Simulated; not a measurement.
# Ti2NO2 MXene bilayer, AA: dipole of the cell against applied field, fitted and tested on a withheld row

System: Ti2NO2 MXene bilayer, AA, 4 O, 4 Ti and 2 N in the cell. Cell as run: a = 2.980, b = 2.980, c = 29.214 Å, angles 90.0, 90.0, 120.0°, 10 atoms. From the study “Ti2NO2 MXene bilayer (AA) in a perpendicular field”.

Method: plane-wave DFT, PBE-D3(BJ), built-in PAW; response to a field along the normal, atoms held. The program's warnings: xc potential rough in thin density. There is no gap over 0.03 eV, with or without the field. The first relaxation ran with spin and lost its moment, and the later runs have none; other magnetic states were not tried.

Computed values, one withheld:

| applied field (V/Å) | dipole of the cell (e·Å) |
| --- | --- |
| -0.2 | ? |
| -0.1 | -0.0522 |
| 0 | 0.0000 |
| 0.1 | 0.0522 |
| 0.2 | 0.1044 |
| 0.35 | 0.1827 |

**Question.** What dipole of the cell should the row at applied field = -0.2 V/Å hold? Fit a suitable law to the other rows.

**Law.** In a weak field the induced dipole is proportional to the field, so the points should lie on a straight line whose intercept is the permanent dipole. In symbols, p = c0 + c1 F, with dipole of the cell in e·Å.

**Fit.** Least squares on 5 rows: the means are 0.11 for F and 0.05742 for the value; the sums about the means are Sxx = 0.122 and Sxy = 0.063684. So c1 = Sxy/Sxx = 0.522 and c0 = 0.05742 − c1 × 0.11 = 0.

| applied field (V/Å) | computed | fit | computed − fit |
| --- | --- | --- | --- |
| -0.1 | -0.0522 | -0.05220 | 0.00000 |
| 0 | 0.0000 | 0.00000 | 0.00000 |
| 0.1 | 0.0522 | 0.05220 | 0.00000 |
| 0.2 | 0.1044 | 0.10440 | 0.00000 |
| 0.35 | 0.1827 | 0.18270 | 0.00000 |

The slope, 0.522 e Å²/V, is the response of the cell; times 14.40 eV Å it is a polarisability volume α of 7.52 Å³. Over the cell's area of 7.691 Å², 4πα/A = 12.3 Å, which in a slab model is d (1 − 1/ε).

**Prediction.** At applied field = -0.2 V/Å the law predicts -0.10440 e·Å. The computed value is -0.1044 e·Å, within one unit of its last digit of the prediction. The row lies beyond the fitted rows, so this is an extrapolation. The miss is of the size of the rounding of the printed values.

Wall times in the study that this comes from, which may hold more runs than are used here (PBE-D3(BJ), Ti2NO2, 10 atoms, k-mesh 18×18×1, cutoff 420 eV), all on 4 threads of Intel Xeon Platinum 8488C (Sapphire Rapids), shared host:

| run | runs | wall time |
| --- | --- | --- |
| SCF, bands and DOS | 2 | 31 to 33 s each |
| SCF and bands | 4 | 16 to 17 s each |

[Hosts, paths, dates, database ids (printed as entryN), source tags and the programs' standing remarks are cut or masked in the printed files.]

[Maps of the electrostatic potential energy from the program leave out the sawtooth potential of an applied field or a dipole correction, so their vacuum need not be flat; planar profiles and work functions include it.]
